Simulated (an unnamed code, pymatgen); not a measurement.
# An unknown phase: cell and symmetry from its lines

Radiation: Ag Kα (mean) X-rays, λ = 0.560885 Å. One phase. It contains Zn and Li.

The pattern is calculated, not measured: kinematic powder X-ray diffraction, neutral independent atoms without anomalous dispersion, Lorentz-polarisation factor of an unpolarised beam without monochromator (pymatgen; isotropic B of 0.47 Å² (Zn) and 0.87 Å² (Li)). In this Laue class inequivalent planes fall at the same angle; a line is named by one strong member, which may differ between radiations. Listed are lines of intensity 0.1 or more between 2° and 25°.

```tsv
2θ (°)	I
5.053	12.3
8.413	100.0
8.906	46.9
10.116	15.9
10.654	0.7
11.797	12.6
14.300	48.8
14.416	46.0
15.175	5.1
15.199	5.7
15.838	22.7
16.613	16.6
16.871	8.5
17.547	21.0
17.866	0.2
18.578	3.4
18.828	3.5
20.312	0.3
20.359	16.1
20.377	0.1
20.927	12.7
21.401	8.8
21.986	13.4
22.184	7.0
22.957	0.1
23.522	3.1
23.553	2.5
23.722	1.6
24.899	8.2
24.929	0.9
24.968	15.7
```

Q: What are the crystal system, the lattice parameters and the possible space groups?

The lines index on hexagonal axes, where 1/d² = 4(h² + hk + k²)/(3a²) + l²/c². Least squares over the listed lines gives 4/(3a²) = 0.065659 and 1/c² = 0.002745 Å⁻².

| 2θ (°) | 1/d² obs | hkl | 1/d² calc |
| --- | --- | --- | --- |
| 5.053 | 0.02471 | 003 | 0.02471 |
| 8.413 | 0.06841 | 101 | 0.06840 |
| 8.906 | 0.07665 | 012 | 0.07664 |
| 10.116 | 0.09883 | 006 | 0.09883 |
| 10.654 | 0.10959 | 104 | 0.10958 |
| 11.797 | 0.13428 | 015 | 0.13429 |
| 14.300 | 0.19698 | 110 | 0.19698 |
| 14.416 | 0.20017 | 107 | 0.20018 |
| 15.175 | 0.22168 | 113 | 0.22169 |
| 15.199 | 0.22238 | 009 | 0.22237 |
| 15.838 | 0.24135 | 018 | 0.24136 |
| 16.613 | 0.26537 | 021 | 0.26538 |
| 16.871 | 0.27362 | 202 | 0.27362 |
| 17.547 | 0.29581 | 116 | 0.29581 |

(The table shows the first 14 lines; the rest index alike.) Cell: a = 4.5063 Å, c = 19.0855 Å; volume 335.6 Å³.

All indices obey -h+k+l=3n, so the lattice is rhombohedrally centred (R). The space group sets no further condition on zones or rows. Absences alone leave R3, R-3, R32, R3m and R-3m; intensities must choose among them.

The lines alone don't give the cell's content. In the model, 3 formula units of Li5Zn2 fill the cell, 16.0 Å³ a site, density 2.46 g/cm³.

The structure behind the pattern is Li5Zn2 in R-3m (no. 166):

```csv
site,atom,x,y,z
6c,Zn,0,0,0.9333
6c,Li,2/3,1/3,0.9782
6c,Li,0,0,0.7880
3b,Li,2/3,1/3,5/6
```

The structure is made up (other elements in a known structure type) and was relaxed with DFT (r2SCAN) in that symmetry; it need not be stable.

Wall times of the underlying runs (Li5Zn2), all on 4 threads of AMD EPYC 9B45 (Zen 5), shared host:

| program | run | level | atoms | k-mesh | cutoff | wall time |
| --- | --- | --- | --- | --- | --- | --- |
| pymatgen | X-ray powder pattern | – | – | – | – | 0.87 s |
| unnamed code | cell relaxation | r2SCAN | 7 | 7×7×7 | 500 eV | 8.6 s |

[Logs are printed without paths, hosts, clocks, repeated set-up lines and the standing remarks that a program may print on its own settings, such as how far it seeks lower states.]

[A formula made up here can match a known compound.]
